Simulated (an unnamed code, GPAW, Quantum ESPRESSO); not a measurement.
# Photoemission of a BP sheet with a substitutional Fe in every 18 sites, part 2 of 6

What would XPS and angle-resolved spectra of a BP sheet with a substitutional Fe in every 18 sites look like?

unnamed code, Quantum ESPRESSO 7.5 and GPAW 26.7.0; DFT, PBE, plane-wave PAW, default files, scalar-relativistic (the session's first sound run).

So far: The starting structure; The plain sheet.

## Step 3: Relaxation

System of this step: FeB9P8. The cell holds 18 atoms: 1 Fe, 9 B and 8 P. Its edges and angles: a = 9.630 Å, b = 9.630 Å, c = 14.619 Å, α = 90.0°, β = 90.0°, γ = 120.0°. It derives from BP. How the cell was made: modified sheet; atom substituted; group: Fe. Vacuum lies along c.

Levels and vacuum steps follow bond lengths, so the atoms are relaxed first. A dipole correction cancels the field between unlike faces.

File input.yaml:

```yaml
crystal:
  lattice:
    - [9.63, 0.0, 0.0]
    - [-4.815, 8.3398246384, 0.0]
    - [0.0, 0.0, 14.6191390323]
  atoms:
    - { symbol: Fe, position: [0.555301525, 0.441836703, 0.521175633], spin: 3.0 }
    - { symbol: B, position: [0.78017624, 0.559051965, 0.482255384], spin: 0.3 }
    - { symbol: B, position: [0.780191661, 0.221818813, 0.482050345] }
    - { symbol: P, position: [0.220659176, 0.777161218, 0.481756738] }
    - { symbol: P, position: [0.889762571, 0.777551328, 0.48173358] }
    - { symbol: B, position: [0.111188184, 0.216685538, 0.481661252] }
    - { symbol: B, position: [0.444706229, 0.556849541, 0.481400894], spin: 0.3 }
    - { symbol: B, position: [0.112405082, 0.557926559, 0.481073904] }
    - { symbol: P, position: [0.222851342, 0.108448423, 0.481030407] }
    - { symbol: P, position: [0.555079381, 0.779114614, 0.480920326] }
    - { symbol: P, position: [0.890993189, 0.446984894, 0.4806405] }
    - { symbol: B, position: [0.44573722, 0.222999409, 0.480312093], spin: 0.3 }
    - { symbol: P, position: [0.224082021, 0.444846669, 0.480301527] }
    - { symbol: B, position: [0.113985855, 0.888945983, 0.48014855] }
    - { symbol: P, position: [0.889853265, 0.111601064, 0.479982637] }
    - { symbol: B, position: [0.77960522, 0.891552188, 0.479703352] }
    - { symbol: P, position: [0.556707421, 0.110639642, 0.479399763] }
    - { symbol: B, position: [0.443344392, 0.888227519, 0.478824367] }
magnetization:
  spin_polarized: true
kpoints:
  mp_grid: { grid: [3, 3, 1] }
scf:
  occupations: { method: fermi_dirac, width: 0.03 }
  n_extra_bands: 14
hamiltonian:
  xc: pbe
  pseudopotentials: { kind: paw }
output:
  forces: true
  write_potential: true
  volumetric_format: []
efield:
  axis: 3
  dipole_correction: true
relax:
  f_tol: 0.03
  max_steps: 45
```

The run is started by

```
$ dft run input.yaml --threads 8 --pin off --max-ram 22528MiB --backend cpu --events-out ev --progress --plain --runs-dir out
```

Numbers of over 12 decimals in the logs are rounded to 6 here.

What it wrote:

```text
Warning: the band count 56 (scf.n_extra_bands) hosts the net moment |M| = 3.9000 μB (N_el = 83) but caps the reachable moment at 2·n_bands − N_el = 29.0000 μB, below the 62 bands that the automatic rule leaves for it — a moment growing past the seed, or the majority channel's smearing tail, pins there with fewer empty majority states than that count leaves; raise or omit scf.n_extra_bands unless the cap is intended
[...]
Crystal: 18 atoms, lattice volume = 1174.100 Å³
Basis set: ecut = 420 eV, 22891 PW (Γ), exchange–correlation on 144×144×200 points (8 copies of the dense FFT grid, shifted against one another)
Bands: 56, of which v1, the nominal top of the filled ones, is band 42 counted from 1 (41 counted from 0)
Symmetry: 1 space group operations
k-points: 5 of 9 (time reversal used)
[...]
Starting moments: Σ|m| = 3.9 μB on 4 of 18 sites
[...]
SCF iter   1: F=—  HF=-11915.353545 eV  |F-HF|=—  |Δ(HF+E_count)|=         —  Δρ=2.04e-2 (↑1.89e-2 ↓2.04e-2)  dr2=2.21e1  dr2_m=3.21e-1  M=1.981 μB ∫|m|=3.257 μB  β_m=0.61  ethr=3.10e-3  p=0.000 e·Å  D=2.47e-7 V/Å  ΔV_dip=-0.00 eV  dr2_dipole=5.40e-2  V_vac-E_F(+/−)=6.15/6.15 eV  ⟨swp⟩=9.4  Hψ=3203  notcnv=0  defer=6
[...]
efield: sawtooth ramp at fractional position 0.9500 (placed from the atoms, in the widest stretch of the axis that holds none; the zero of the levels goes with the place), width 0.1000; the density the first Hamiltonian is built on has a dipole p = 0.000 e·Å; the dipole correction subtracts the counter field D = 2.47e-7 V/Å, which shifts the + side's vacuum level by -0.00 eV against the − side's; the planar-averaged density in the ramp window peaks in size at 1.9e-6 e/Å³
[...]
spin=Collinear: LDOS preconditioning applied to the charge; magnetization (m = ρ↑ − ρ↓) channel mixes plain (no charge-response kernel on spin).
SCF iter   2: F=—  HF=-11921.361411 eV  |F-HF|=—  |Δ(HF+E_count)|=    6.01e0  Δρ=1.25e-2 (↑1.24e-2 ↓1.25e-2)  dr2=1.03e1  dr2_m=1.04e-1  M=1.735 μB ∫|m|=3.419 μB  β_m=0.49  ethr=3.10e-3  p=0.048 e·Å  D=7.46e-3 V/Å  ΔV_dip=-0.11 eV  dr2_dipole=2.59e-2  V_vac-E_F(+/−)=5.59/5.70 eV  ⟨swp⟩=3.2  Hψ=1167  notcnv=0  defer=57
density mixer auto → msr1: a metal under ldos (density of states about μ 0.57 of a free-electron gas's, 110 screened modes)
SCF iter   3: F=—  HF=-11925.291425 eV  |F-HF|=—  |Δ(HF+E_count)|=    3.93e0  Δρ=5.23e-3 (↑5.23e-3 ↓4.69e-3)  dr2=2.35e0  dr2_m=4.68e-2  M=1.117 μB ∫|m|=3.728 μB  β_m=0.75  ethr=3.10e-3  p=0.134 e·Å  D=2.07e-2 V/Å  ΔV_dip=-0.30 eV  dr2_dipole=7.99e-4  V_vac-E_F(+/−)=4.67/4.97 eV  ⟨swp⟩=3.8  Hψ=1115  notcnv=0  defer=58
[...]
SCF iter  21: F=-11925.299745 eV  HF=-11925.299745 eV  |F-HF|=1.27e-7  |Δ(HF+E_count)|=   3.73e-6  Δρ=2.86e-5 (↑2.96e-6 ↓2.86e-5)  dr2=3.20e-6  dr2_m=2.36e-6  M=1.000 μB ∫|m|=2.793 μB  ethr=3.21e-9  p=0.173 e·Å  D=2.66e-2 V/Å  ΔV_dip=-0.39 eV  dr2_dipole=1.60e-8  V_vac-E_F(+/−)=4.58/4.97 eV  ⟨swp⟩=12.5  Hψ=4741  notcnv=0
SCF 1 converged in 21 iterations: F = -11925.299745 eV  dr2 = 3.20e-6
[...]
relax step   1: F+E_penalty+E_count = -11925.29974457 eV  Δ(F+E_penalty+E_count) = +0.000e0 eV  max|allowed force component| = 9.623e-1 eV/Å  Δτ_max = 0.0000 Å  (21 SCF iters, dr2 threshold 2.25e-5 eV, accepted)
[...]
Starting moments: Σ|m| = 3.9 μB on 4 of 18 sites; this step starts from the density that it was given
[...]
iter 1 solved again at ethr=1.95e-4 eV; its pass at ethr=3.10e-3 eV (dr2=1.62e-1 eV) is discarded
SCF iter   1: F=—  HF=-11925.312853 eV  |F-HF|=—  |Δ(HF+E_count)|=         —  Δρ=5.87e-3 (↑5.87e-3 ↓5.72e-3)  dr2=1.66e-1  dr2_m=3.08e-1  M=1.000 μB ∫|m|=2.720 μB  β_m=1.00  ethr=1.95e-4  p=0.173 e·Å  D=2.66e-2 V/Å  ΔV_dip=-0.39 eV  dr2_dipole=6.04e-5  V_vac-E_F(+/−)=4.60/4.99 eV  ⟨swp⟩=2.0  Hψ=2565  notcnv=0  defer=64
efield: sawtooth ramp at fractional position 0.9500 (handed on by an earlier solve), width 0.1000; the density the first Hamiltonian is built on has a dipole p = 0.173 e·Å; the dipole correction subtracts the counter field D = 2.66e-2 V/Å, which shifts the + side's vacuum level by -0.39 eV against the − side's; the planar-averaged density in the ramp window peaks in size at 1.7e-6 e/Å³
[...]
SCF iter   2: F=—  HF=-11925.453034 eV  |F-HF|=—  |Δ(HF+E_count)|=   1.40e-1  Δρ=1.55e-3 (↑1.41e-3 ↓1.55e-3)  dr2=5.82e-2  dr2_m=7.77e-4  M=1.000 μB ∫|m|=2.679 μB  β_m=0.31  ethr=1.95e-4  p=0.177 e·Å  D=2.73e-2 V/Å  ΔV_dip=-0.40 eV  dr2_dipole=4.89e-6  V_vac-E_F(+/−)=4.58/4.98 eV  ⟨swp⟩=2.6  Hψ=1078  notcnv=0  defer=64
[...]
SCF iter   8: F=-11925.459694 eV  HF=-11925.459715 eV  |F-HF|=2.05e-5  |Δ(HF+E_count)|=   2.04e-6  Δρ=5.13e-5 (↑1.55e-5 ↓5.13e-5)  dr2=3.50e-5  dr2_m=5.46e-6  M=1.000 μB ∫|m|=2.691 μB  ethr=6.97e-8  p=0.199 e·Å  D=3.07e-2 V/Å  ΔV_dip=-0.45 eV  dr2_dipole=6.23e-8  V_vac-E_F(+/−)=4.50/4.95 eV  ⟨swp⟩=11.4  Hψ=5144  notcnv=0
SCF 2 converged in 8 iterations: F = -11925.459694 eV  dr2 = 3.50e-5
relax step   2: F+E_penalty+E_count = -11925.45969411 eV  Δ(F+E_penalty+E_count) = -1.599e-1 eV  max|allowed force component| = 5.571e-1 eV/Å  Δτ_max = 0.1219 Å  (8 SCF iters, dr2 threshold 5.79e-5 eV, accepted)
SCF iter   1: F=—  HF=-11925.482250 eV  |F-HF|=—  |Δ(HF+E_count)|=         —  Δρ=3.51e-3 (↑3.51e-3 ↓3.45e-3)  dr2=1.30e-1  dr2_m=1.04e-1  M=0.999 μB ∫|m|=2.540 μB  β_m=1.00  ethr=1.23e-3  p=0.199 e·Å  D=3.07e-2 V/Å  ΔV_dip=-0.45 eV  dr2_dipole=2.70e-6  V_vac-E_F(+/−)=4.56/5.01 eV  ⟨swp⟩=5.7  Hψ=1663  notcnv=0  defer=55
[...]
SCF iter  13: F=-11925.516807 eV  HF=-11925.516808 eV  |F-HF|=6.55e-7  |Δ(HF+E_count)|=   1.69e-6  Δρ=1.50e-5 (↑3.79e-6 ↓1.50e-5)  dr2=1.83e-6  dr2_m=6.37e-7  M=1.000 μB ∫|m|=2.386 μB  ethr=3.32e-9  p=0.212 e·Å  D=3.27e-2 V/Å  ΔV_dip=-0.48 eV  dr2_dipole=7.52e-10  V_vac-E_F(+/−)=4.53/5.01 eV  ⟨swp⟩=9.6  Hψ=4532  notcnv=0
SCF 3 converged in 13 iterations: F = -11925.516807 eV  dr2 = 1.83e-6
relax step   3: F+E_penalty+E_count = -11925.51680685 eV  Δ(F+E_penalty+E_count) = -5.711e-2 eV  max|allowed force component| = 2.720e-1 eV/Å  Δτ_max = 0.0701 Å  (13 SCF iters, dr2 threshold 1.94e-5 eV, accepted)
[...]
relax step   4: F+E_penalty+E_count = -11925.52328398 eV  Δ(F+E_penalty+E_count) = -6.477e-3 eV  max|allowed force component| = 2.228e-2 eV/Å  Δτ_max = 0.0183 Å  (11 SCF iters, dr2 threshold 1.76e-5 eV, accepted)
[...]
SCF iter   6: F=-11925.523284 eV  HF=-11925.523284 eV  |F-HF|=6.15e-9  |Δ(HF+E_count)|=   8.72e-9  Δρ=1.50e-6 (↑4.54e-7 ↓1.50e-6)  dr2=1.43e-8  dr2_m=6.32e-9  M=1.000 μB ∫|m|=2.437 μB  ethr=2.02e-11  p=0.215 e·Å  D=3.31e-2 V/Å  ΔV_dip=-0.48 eV  dr2_dipole=1.24e-10  V_vac-E_F(+/−)=4.49/4.98 eV  ⟨swp⟩=7.1  Hψ=3589  notcnv=0
SCF 5 converged in 6 iterations: F = -11925.523284 eV  dr2 = 1.43e-8
relax step   5: F+E_penalty+E_count = -11925.52328442 eV  Δ(F+E_penalty+E_count) = -4.367e-7 eV  max|allowed force component| = 2.216e-2 eV/Å  Δτ_max = 0.0000 Å  (6 SCF iters, accepted)
NSCF: frozen V_eff on 5 k-points
the band table was solved once a step of the walk had ended and its energy, with any forces and stress, was formed, with the checks that follow a solve (3866 applications of the Hamiltonian). They found nothing against the state; the energy, forces and stress were not computed again (output.eigenvalues in the input reference)
WARN: The output density's exchange-correlation potential varies sharply where the density is thin. Do not read a vacuum level from v_tot or v_xc, or from such a field of the output density. On a cell that repeats whose density bears no net charge and no dipole along the vacuum's axis use v_es (v_loc + v_h of the components); under efield.dipole_correction with no amplitude use v_es + v_field, which holds any externa [...]
SCF converged after 6 iterations
Magnetization: 0.9998 μB (41.9999 up, 41.0001 down)
Absolute magnetization: 2.4376 μB (∫|ρ↑−ρ↓|, with the PAW one-centre terms)
[...]
Per-site moments (μB) at R_I (Å): [(1.255036, 0.795228), (-0.073592, 0.772613), (-0.019900, 0.763864), (0.00657708, 0.766689), (0.012420, 0.764875), (-0.019943, 0.763906), (-0.074621, 0.772430), (-0.014677, 0.766705), (0.014154, 0.765007), (0.011796, 0.764863), (0.013690, 0.765075), (-0.075584, 0.772328), (0.014690, 0.765185), (-0.014661, 0.766689), (0.0030425, 0.763864), (-0.019886, 0.763923), (0.012530, 0.764902), (-0.014672, 0.766695)]
Free energy (F): -11925.523284 eV
[...]
Internal energy: -11925.497446 eV  (E = F + TS)
E sigma→0 (E₀):  -11925.510365 eV
Entropy (-TS):   -0.025838 eV (-1.435 meV/atom)
Fermi energy:    -2.197690 eV
Dipole field:    D = 0.033142 V/Å  (p = 0.215043 e·Å, saw-weighted, corrected)
Work function:   Φ+ = 4.4930 eV   Φ− = 4.9775 eV
Levels:          The Fermi level and band energies are counted from a zero that moves with the ramp; work functions are not
[...]
--- Forces (eV/Å), atoms counted from 1 ---
  atom   1  Fe    -0.00673655     0.01187533    -0.01441826
  atom   2  B      0.01191108     0.00054458     0.01181785
  atom   3  B      0.00622970     0.00451758    -0.00056499
  atom   4  P      0.00021804    -0.00270133     0.00123671
  atom   5  P     -0.00135571    -0.01061736    -0.00354604
  atom   6  B     -0.00728242     0.00251100     0.00006523
  atom   7  B     -0.01160254    -0.00030436     0.02216703
  atom   8  B      0.00005476     0.00251174    -0.01006598
  atom   9  P      0.01718229     0.01000361    -0.00281996
  atom  10  P      0.00777729    -0.01624477    -0.00478358
  atom  11  P     -0.01317728     0.00198390    -0.00108348
  atom  12  B     -0.00063538    -0.02003877     0.02209363
  atom  13  P      0.01635918     0.00211142    -0.00084828
  atom  14  B      0.00514517    -0.00140909    -0.00769364
  atom  15  P      0.00108860    -0.00031162    -0.00253007
  atom  16  B      0.00185168     0.00639006    -0.00109498
  atom  17  P     -0.01604661     0.00640000    -0.00059590
  atom  18  B     -0.01098814     0.00274888    -0.00721640
  max |Σ_I F_I| component: 1.19e-4 eV/Å
--- Band table (eV; the first three rows and the last of 10) ---
  k-point 0 ↑: bands = [... 38 lower, -3.6443, -3.5201, -3.1070, -2.4134, -1.2069, -1.1912, -0.9923, -0.4192, ... 10 higher]
  k-point 1 ↑: bands = [... 38 lower, -3.5502, -3.5214, -3.1297, -2.9128, -1.7078, -1.1098, -0.8183, -0.4693, ... 10 higher]
  k-point 2 ↑: bands = [... 38 lower, -3.6016, -3.5260, -3.0887, -2.9429, -1.7076, -1.1159, -0.8192, -0.4681, ... 10 higher]
  k-point 4 ↓: bands = [... 38 lower, -3.1468, -2.7170, -2.2499, -2.1407, -1.4269, -0.8530, -0.7056, -0.3970, ... 10 higher]
--- Relaxed structure (5 steps of the walk, 5 accepted, 0 SCFs on fresh bases) ---
  F+E_penalty+E_count = -11925.52328442 eV   max|allowed force component| = 2.216e-2 eV/Å
  atoms:
    - { symbol: Fe, position: [0.555566, 0.443538, 0.534739] }
    - { symbol: B, position: [0.769304, 0.551058, 0.484363] }
    - { symbol: B, position: [0.778895, 0.222262, 0.478659] }
    - { symbol: P, position: [0.223239, 0.778027, 0.481080] }
    - { symbol: P, position: [0.887227, 0.775425, 0.480167] }
    - { symbol: B, position: [0.111876, 0.222305, 0.478779] }
    - { symbol: B, position: [0.450224, 0.551160, 0.483182] }
    - { symbol: B, position: [0.111738, 0.555160, 0.480701] }
    - { symbol: P, position: [0.225715, 0.113791, 0.479107] }
    - { symbol: P, position: [0.556581, 0.775496, 0.479442] }
    - { symbol: P, position: [0.887266, 0.444617, 0.480134] }
    - { symbol: B, position: [0.450079, 0.231609, 0.482080] }
    - { symbol: P, position: [0.225835, 0.444703, 0.479607] }
    - { symbol: B, position: [0.111613, 0.889260, 0.480265] }
    - { symbol: P, position: [0.889923, 0.111343, 0.474959] }
    - { symbol: B, position: [0.778887, 0.889384, 0.478775] }
    - { symbol: P, position: [0.556573, 0.113775, 0.478706] }
    - { symbol: B, position: [0.446089, 0.889327, 0.479624] }
```

Wall time 2 min (8 threads of Arm Neoverse V1, shared host); peak memory 2.9 GiB.

The steps of the relaxation:

```tsv
step	energy less that of the first step (eV)	largest force component (eV/Å)
1	0.0000	0.9623
2	-0.1599	0.5571
3	-0.2171	0.2720
4	-0.2235	0.0223
5	-0.2235	0.0222
```

The atoms that moved most (Å):

```tsv
atom	dx	dy	dz	length
Fe1	-0.006	0.014	0.198	0.199
B2	-0.066	-0.067	0.031	0.099
B7	0.081	-0.047	0.026	0.097
B12	0.000	0.072	0.026	0.076
P15	0.002	-0.002	-0.073	0.073
B6	-0.020	0.047	-0.042	0.066
P9	0.002	0.045	-0.028	0.053
B3	-0.015	0.004	-0.050	0.052
```

Numbers from this step:

```yaml
free_energy: -11925.5233 eV
energy_at_zero_smearing: -11925.5104 eV
smearing_term_ts: 0.02584 eV
fermi_energy: -2.198 eV
magnetization: 0.9998 μB
absolute_magnetization: 2.438 μB
symmetry_operations: 1
work_function_upper_face: 4.493 eV
work_function_lower_face: 4.978 eV
```

The relaxation ends 12 meV an atom lower, with a largest force component of 0.022 eV/Å.

(Continued in part 3 of 6.)

[Logs are printed without paths, hosts, clocks, repeated set-up lines and the standing remarks that a program may print on its own settings, such as how far it seeks lower states.]

[Hosts, paths, dates, database ids (printed as entryN), source tags and the programs' standing remarks are cut or masked in the printed files.]

[Maps of the electrostatic potential energy from the unnamed code leave out the sawtooth potential of an applied field or a dipole correction, so their vacuum need not be flat; work functions include it.]
